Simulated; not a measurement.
# Photoemission of the MXene Cr3C2 with Cl ends, part 3 of 4

Wanted: the XPS lines and the band structure of the MXene Cr3C2 with Cl ends.

DFT, PBE, plane-wave PAW, default files, scalar-relativistic.

So far: Set-up; Relaxing the atoms; Layer-resolved bands, DOS and potential.

## (3) Layer-resolved bands, DOS and potential (continued)

Simulated valence spectra by photon energy, shown to 13 eV, since a deeper line would dwarf them at some energies; the 100 % can be that line's tail at the edge; this run's widths, added to any smearing of the DOS itself: Gaussian 0.3 eV, Lorentzian 0.1 eV. The intensity by binding energy, zero at the Fermi level; values in % of the maximum within 13 eV:

```
binding energy (eV)  21.2 eV  100 eV  900 eV  1486.7 eV  5950 eV
               -1.0    0.721   0.878   0.918      0.816    0.513
               -0.5     1.65    2.19    2.16       1.86     1.03
                0.0     22.7    32.7    30.7       25.7     12.6
                0.5     66.9    98.6    90.1       74.8     35.0
                1.0     31.5    43.4    41.2       34.7     17.0
                1.5     24.3    28.3    30.0       26.5     14.6
                2.0     29.5    27.2    34.3       32.2     20.9
                2.5     46.9    33.8    50.7       49.9     36.2
                3.0     80.2    55.8    83.4       82.2     60.5
                3.5     79.0    54.8    83.7       83.2     64.0
                4.0     99.5    65.4    99.6       99.6     79.5
                4.5     79.5    52.9    79.9       80.1     65.7
                5.0     49.6    28.3    51.2       53.5     49.0
                5.5     68.6    35.9    72.3       77.9     80.1
                6.0     53.6    29.4    58.5       63.1     66.7
                6.5     24.6    14.1    25.5       27.2     29.2
                7.0     8.98    5.49    8.61       8.99     9.84
                7.5     1.43   0.908    1.52       1.62     1.81
                8.0    0.623   0.429   0.766      0.836     1.02
                8.5    0.439   0.335   0.615      0.687    0.919
                9.0    0.356   0.314   0.597      0.684    0.991
                9.5    0.344   0.374   0.732      0.854     1.30
               10.0    0.512   0.732    1.43       1.67     2.49
               10.5     6.38    10.9    20.2       23.1     30.9
               11.0     15.0    26.5    52.6       61.8     92.0
               11.5        -    6.89    15.3       18.9     32.6
               12.0        -    3.60    9.26       12.0     24.5
               12.5        -    2.44    7.50       10.3     23.9
```

Maxima picked by a test of local sharpness, so broad peaks and shoulders can be missing; peaks within 0.45 eV of a curve's cut are left out. Valence peaks, by row:

```
photon energy (eV)  binding energy (eV)  height (% of the maximum within 13 eV)  main shell  its share (%)
              21.2                 5.65                                   71.51       Cl 3p          56.57
              21.2                    4                                     100       Cl 3p          44.59
              21.2                  3.1                                   83.53       Cl 3p          45.88
              21.2                  0.5                                   67.74       Cr 3d          79.17
               100                15.55                                   21.01       Cl 3s          86.27
               100                10.85                                   31.79        C 2s          49.53
               100                 5.65                                   38.08       Cr 3d          50.51
               100                    4                                   65.71       Cr 3d          66.82
               100                 3.15                                   58.59       Cr 3d           69.8
               100                  1.5                                   28.46       Cr 3d          89.23
               100                  0.5                                     100       Cr 3d          95.54
               900                15.55                                     169       Cl 3s          97.94
               900                10.85                                   60.92        C 2s          72.62
               900                 5.65                                   76.79       Cl 3p          70.61
               900                    4                                     100       Cl 3p          59.76
               900                  3.1                                   86.58       Cl 3p          59.33
               900                  0.5                                   91.23       Cr 3d          83.77
              1487                15.55                                   282.3       Cl 3s          98.72
              1487                10.85                                   70.46        C 2s          76.74
              1487                 5.65                                   82.85       Cl 3p          72.74
              1487                 3.95                                     100       Cl 3p           66.8
              1487                  3.1                                   85.23       Cl 3p          66.99
              1487                  0.5                                   75.77       Cr 3d          77.78
              5950                15.55                                   861.2       Cl 3s          99.34
              5950                12.45                                   24.16       Cr 4s          44.95
              5950                11.95                                   24.88        C 2s           43.2
              5950                 10.9                                     100        C 2s           73.6
              5950                  5.7                                   86.52       Cl 3p             60
              5950                    4                                   79.73       Cl 3p          71.98
              5950                  3.1                                   62.76       Cl 3p           78.6
              5950                  0.5                                   35.36       Cr 3d          50.03
```

The planar mean, electrostatic potential oscillates, so the rows of the table below give means over windows of 2.18 Å about each position, cut where the curve ends. Its maxima inside the range that stand out by 2 % of the span (Å: eV): 8.7: -3.05, 10.9: -8.32, 12.3: -8.32, 14.5: -3.05. Its minima: 8.0: -9.22, 10.2: -12.7, 11.6: -11.3, 13.1: -12.7, 15.2: -9.22.

From the Fermi level. The planar mean, electrostatic potential by z; means over each step:

```
z (Å)  planar mean, electrostatic potential (eV)
 1.09                                       5.35
 3.27                                       5.35
 5.45                                       5.27
 7.63                                      -3.28
 9.81                                      -9.96
11.99                                      -10.1
14.17                                      -8.35
16.35                                      0.762
18.53                                       5.34
20.71                                       5.35
22.89                                       5.35
```

The intensity has structure finer than the step of the table below, so its rows give means over 1 eV, whole bins alone (the curve runs from -18.6 to 1.38 eV). Peaks (eV: height): Cl K-beta -3.9: 100.0; Cl K-beta, E along x -3.1: 93.1; Cl K-beta, E along y -3.1: 93.1; Cl K-beta, E along z -4.1: 135; Cl L2,3 -15.6: 99.4.

Shapes are the site's partial DOS without matrix elements, which overweights lines from ligand s bands. Table of intensity by emission energy less the core level's binding energy, zero at the Fermi level; means over each step; 7 of 10 lines; values in % of the unpolarised maximum:

```
emission energy less the core level's binding energy (eV)  Cl K-beta  Cl K-beta, E along x  Cl K-beta, E along y  Cl K-beta, E along z  Cl L2,3  Cr L-alpha     C K
                                                      -18      0.301                 0.305                 0.305                 0.292    0.451       0.102  0.0296
                                                      -17      0.578                 0.618                 0.618                 0.497     12.0       0.275   0.185
                                                      -16       1.28                  1.37                  1.37                  1.12     69.3        1.64   0.624
                                                      -15      0.835                 0.792                 0.792                 0.921     32.0        1.10   0.228
                                                      -14      0.587                 0.567                 0.567                 0.626    0.706       0.269  0.0761
                                                      -13      0.734                 0.665                 0.665                 0.872    0.638       0.591   0.620
                                                      -12       1.04                 0.901                 0.901                  1.31    0.539        2.29    1.60
                                                      -11       1.67                  1.44                  1.44                  2.15    0.889        11.0    2.18
                                                      -10       1.77                  1.72                  1.72                  1.86    0.103        2.66   0.307
                                                       -9       2.61                  2.62                  2.62                  2.59   0.0455       0.710   0.271
                                                       -8       5.40                  5.61                  5.61                  4.99   0.0441        1.11   0.727
                                                       -7       20.5                  22.5                  22.5                  16.5    0.325        6.17    12.7
                                                       -6       66.2                  67.9                  67.9                  62.9     1.74        19.7    49.2
                                                       -5       81.9                  71.4                  71.4                   103     1.35        29.6    62.1
                                                       -4       96.8                  81.9                  81.9                   127     1.24        52.8    89.9
                                                       -3       80.6                  88.6                  88.6                  64.8    0.464        47.3    63.1
                                                       -2       40.2                  50.7                  50.7                  19.1    0.119        33.5    20.5
                                                       -1       22.0                  26.8                  26.8                  12.3    0.162        65.4    10.2
                                                        0       13.3                  16.0                  16.0                  7.35    0.174        51.3    5.52
```

Window up to 1.6 eV. Shell moments, by row:

```
element  shell  occupied states an atom  centre of occupied part (eV)  rms width of occupied part (eV)  centre up to the window's top (eV)  rms width up to the window's top (eV)
     Cl     3s                    1.888                        -15.26                            2.394                              -15.13                                  2.785
     Cl     3p                    5.328                        -4.094                            1.739                              -3.879                                  1.988
     Cr     4s                   0.3885                        -10.58                            4.251                              -10.02                                  4.845
     Cr    4p*                   0.1571                        -5.366                            3.384                               -4.44                                  3.869
     Cr     3d                     4.92                        -3.072                            2.836                              -1.857                                  3.014
      C     2s                    1.328                        -10.76                            1.762                              -10.45                                  2.573
      C     2p                    3.245                        -4.279                            1.772                               -3.92                                   2.18
```

Shapes are the site's partial DOS without matrix elements, which overweights lines from ligand s bands. Emission peaks, by row:

```
                line  energy (eV)  height (%)
           Cl K-beta         -5.5       83.04
           Cl K-beta        -3.95         100
           Cl K-beta         -0.7       21.79
Cl K-beta, E along x         -5.7       79.24
Cl K-beta, E along x         -3.1       93.09
Cl K-beta, E along x        -0.65       26.58
Cl K-beta, E along y         -5.7       79.24
Cl K-beta, E along y         -3.1       93.09
Cl K-beta, E along y        -0.65       26.58
Cl K-beta, E along z         -4.1       134.9
             Cl L2,3        -15.6         100
          Cr L-alpha       -10.85       14.82
          Cr L-alpha         -5.6       24.33
          Cr L-alpha           -4       55.36
          Cr L-alpha         -0.5         100
                 C K        -5.55       67.11
                 C K         -4.1         100
                 C K         -3.2       73.34
                 C K        -0.55       12.28
      C K, E along x         -5.5       73.67
      C K, E along x        -4.05       130.2
      C K, E along x         -0.6       14.59
      C K, E along y         -5.5       73.67
      C K, E along y        -4.05       130.2
      C K, E along y         -0.6       14.59
      C K, E along z        -5.65       55.52
      C K, E along z         -4.6       52.47
      C K, E along z           -3         121
      C K, E along z         -0.5       7.745
```

Recipe: projected DOS times atomic cross section and asymmetry factor (unpolarised light, 60° from the beam), occupied states only, Fermi edge at 300 K, a Lorentzian width of 0.1 eV growing by 0 eV per eV of binding energy, and a resolution of 0.3 eV. Each atom is damped by exp[−depth/(λ cos θ)], θ = 0° from the normal, λ from the universal curve. Curves are cut 10 eV under the photon energy, above any shell that the free atom's threshold puts out of reach, or at the lower edge of the window: 11.2 eV at 21.2 eV, 18.6 eV at 100 eV, 18.6 eV at 900 eV, 18.6 eV at 1486.7 eV and 18.6 eV at 5950 eV. A star in tables and legends marks shells that hold the states left over by the projection (0.6 % of the filled ones), a stand-in for orbitals that the files don't project on. Matrix elements of the solid and inelastic losses aren't modelled, nor non-dipole terms, which matter above 3 keV.

Share of each shell in the spectrum's area (%), by photon energy:

```
shell  21.2 eV  100 eV  900 eV  1486.7 eV  5950 eV
Cl 3s      0.0     5.5    27.4       39.1     70.0
Cl 3p     41.5    17.0    34.1       32.1     16.2
Cr 4s      0.0     0.2     1.3        1.9      4.6
Cr 3d     33.7    68.4    29.8       19.5      3.4
 C 2s      1.5     4.3     6.6        6.8      5.5
 C 2p     23.2     4.5     0.8        0.5      0.1
```

Regions along c: top from 13.2 to 19.3 Å, middle from 10.0 to 13.2 Å.

States with weight above 0.08 nearest the zero at K of the zone, within the window kept, -7.2 to 1.9 eV (levels that the program groups as degenerate share a row):

```
E (eV)  weight, total  weight, top  weight, middle  spin
 -1.17           2.00         0.69            0.62    up
 -1.07           1.00         0.21            0.57    up
 -0.53           1.00         0.45            0.10    up
 -0.49           2.00         0.68            0.65    up
 -0.03           1.00         0.26            0.49    up
  0.21           1.00         0.15            0.71  down
  0.22           2.00         0.39            1.22  down
  1.05           2.00         0.44            1.12    up
  1.22           1.00         0.45            0.10  down
  1.49           2.00         0.76            0.48  down
```

States with weight above 0.08 nearest the zero at Γ of the zone, within the window kept, -7.2 to 1.9 eV (levels that the program groups as degenerate share a row):

```
E (eV)  weight, total  weight, top  weight, middle  spin
 -1.55           2.00         0.90            0.20    up
 -1.19           2.00         0.82            0.36  down
 -1.12           1.00         0.16            0.68    up
 -1.11           2.00         0.21            1.58  down
 -0.87           2.00         0.80            0.41    up
 -0.13           2.00         0.58            0.85    up
  0.36           2.00         0.42            1.16    up
  0.47           1.00         0.12            0.77  down
  0.81           2.00         0.80            0.40  down
  0.95           2.00         0.52            0.96  down
```

The largest force component on a free atom is 0.016 eV/Å, so the atoms are at rest for these settings too. At the Fermi level the DOS is 3.81 states/eV a cell, and on the broadened curves Cr 3d holds 88 % of the total there.

## (4) Core levels by total-energy differences

System of this step: Cr3C2Cl2. The cell holds 28 atoms: 8 Cl, 12 Cr and 8 C. Its edges and angles: a = 6.228 Å, b = 6.228 Å, c = 23.200 Å, α = 90.0°, β = 90.0°, γ = 120.0°. It derives from Cr3C2. How the cell was made: MXene sheet; termination: Cl; lattice typed at the start. Regions: L1, 4 atoms (4 Cl); L2, 4 atoms (4 Cr); L3, 4 atoms (4 C); in, 8 atoms (4 Cr and 4 C); rest, 8 atoms (4 Cr and 4 Cl). Vacuum lies along c.

Core levels are what XPS measures. Each chosen atom gets a core hole in a self-consistent pass of its own, in a cell repeated 2×2×1 to part the hole from its images.

input.yaml

```yaml
crystal:
  lattice:
    - [6.2278498851, 0.0, 0.0]
    - [-3.1139249425, 5.3934762114, 0.0]
    - [0.0, 0.0, 23.2]
  atoms:
    - { symbol: Cl, position: [0.3333333333, 0.1666666667, 0.6604282084] }
    - { symbol: Cl, position: [0.3333333333, 0.6666666667, 0.6604282084] }
    - { symbol: Cl, position: [0.8333333333, 0.1666666667, 0.6604282084] }
    - { symbol: Cl, position: [0.8333333333, 0.6666666667, 0.6604282084] }
    - { symbol: Cr, position: [0.1666666667, 0.3333333333, 0.5872719803], spin: 3.0 }
    - { symbol: Cr, position: [0.1666666667, 0.8333333333, 0.5872719803], spin: 3.0 }
    - { symbol: Cr, position: [0.6666666667, 0.3333333333, 0.5872719803], spin: 3.0 }
    - { symbol: Cr, position: [0.6666666667, 0.8333333333, 0.5872719803], spin: 3.0 }
    - { symbol: C, position: [0.0, 0.0, 0.5498834517] }
    - { symbol: C, position: [0.0, 0.5, 0.5498834517] }
    - { symbol: C, position: [0.5, 0.0, 0.5498834517] }
    - { symbol: C, position: [0.5, 0.5, 0.5498834517] }
    - { symbol: Cr, position: [0.3333333333, 0.1666666667, 0.5], spin: 3.0 }
    - { symbol: Cr, position: [0.3333333333, 0.6666666667, 0.5], spin: 3.0 }
    - { symbol: Cr, position: [0.8333333333, 0.1666666667, 0.5], spin: 3.0 }
    - { symbol: Cr, position: [0.8333333333, 0.6666666667, 0.5], spin: 3.0 }
    - { symbol: C, position: [0.1666666667, 0.3333333333, 0.4501165483] }
    - { symbol: C, position: [0.1666666667, 0.8333333333, 0.4501165483] }
    - { symbol: C, position: [0.6666666667, 0.3333333333, 0.4501165483] }
    - { symbol: C, position: [0.6666666667, 0.8333333333, 0.4501165483] }
    - { symbol: Cr, position: [0.0, 0.0, 0.4127280197], spin: 3.0 }
    - { symbol: Cr, position: [0.0, 0.5, 0.4127280197], spin: 3.0 }
    - { symbol: Cr, position: [0.5, 0.0, 0.4127280197], spin: 3.0 }
    - { symbol: Cr, position: [0.5, 0.5, 0.4127280197], spin: 3.0 }
    - { symbol: Cl, position: [0.3333333333, 0.1666666667, 0.3395717916] }
    - { symbol: Cl, position: [0.3333333333, 0.6666666667, 0.3395717916] }
    - { symbol: Cl, position: [0.8333333333, 0.1666666667, 0.3395717916] }
    - { symbol: Cl, position: [0.8333333333, 0.6666666667, 0.3395717916] }
magnetization:
  spin_polarized: true
kpoints:
  mp_grid: { grid: [6, 6, 1] }
scf:
  occupations: { method: fermi_dirac, width: 0.05 }
  n_extra_bands: 8
hamiltonian:
  xc: pbe
  pseudopotentials: { kind: paw }
output:
  forces: true
  write_potential: true
  volumetric_format: []
  core_levels:
    shells: { Cr: "2p", C: "1s", Cl: "2p" }
    counted_from: fermi_level
```

Launch:

```bash
dft run input.yaml --threads 4 --pin off --max-ram 12288MiB --backend cpu --events-out ev --progress --plain --runs-dir out
```

Numbers of over 12 decimals in the logs are rounded to 6 here.

The program printed:

```text
Error: inconsistent input (scf.n_extra_bands): n_bands = 136 cannot host the net starting moment |Σ_I m_I| = 36.0000 μB: with N_el = 256 the majority spin channel must hold (N_el + |M|)/2 = 146.0000 electrons at no more than one per band — at least 146 bands (136 bands cap the reachable moment at 2·n_bands − N_el = 16.0000 μB); raise scf.n_extra_bands until at least 146 bands are solved (omitted, it auto-derives to 176) or lower the seeds (crystal.atoms[].spin / magnetization.per_species / magnetization.initial_magnetization)
```

Wall time 0.07 s (4 threads of Arm Neoverse N1, shared host); peak memory 0.074 GiB.

The run ended with an error.

The program's message: “Error: inconsistent input (scf.n_extra_bands): n_bands = 136 cannot host the net starting moment |Σ_I m_I| = 36.0000 μB: with N_el = 256 the majority spin channel must hold (N_el + |M|)/2 = 146.0000 e …”

(Part 3 of 4 ends here.)

[Logs are printed without paths, hosts, clocks, repeated set-up lines and the standing remarks that a program may print on its own settings, such as how far it seeks lower states.]

[Hosts, paths, dates, database ids (printed as entryN), source tags and the programs' standing remarks are cut or masked in the printed files.]

[Maps of the electrostatic potential energy from the program leave out the sawtooth potential of an applied field or a dipole correction, so their vacuum need not be flat; work functions include it.]
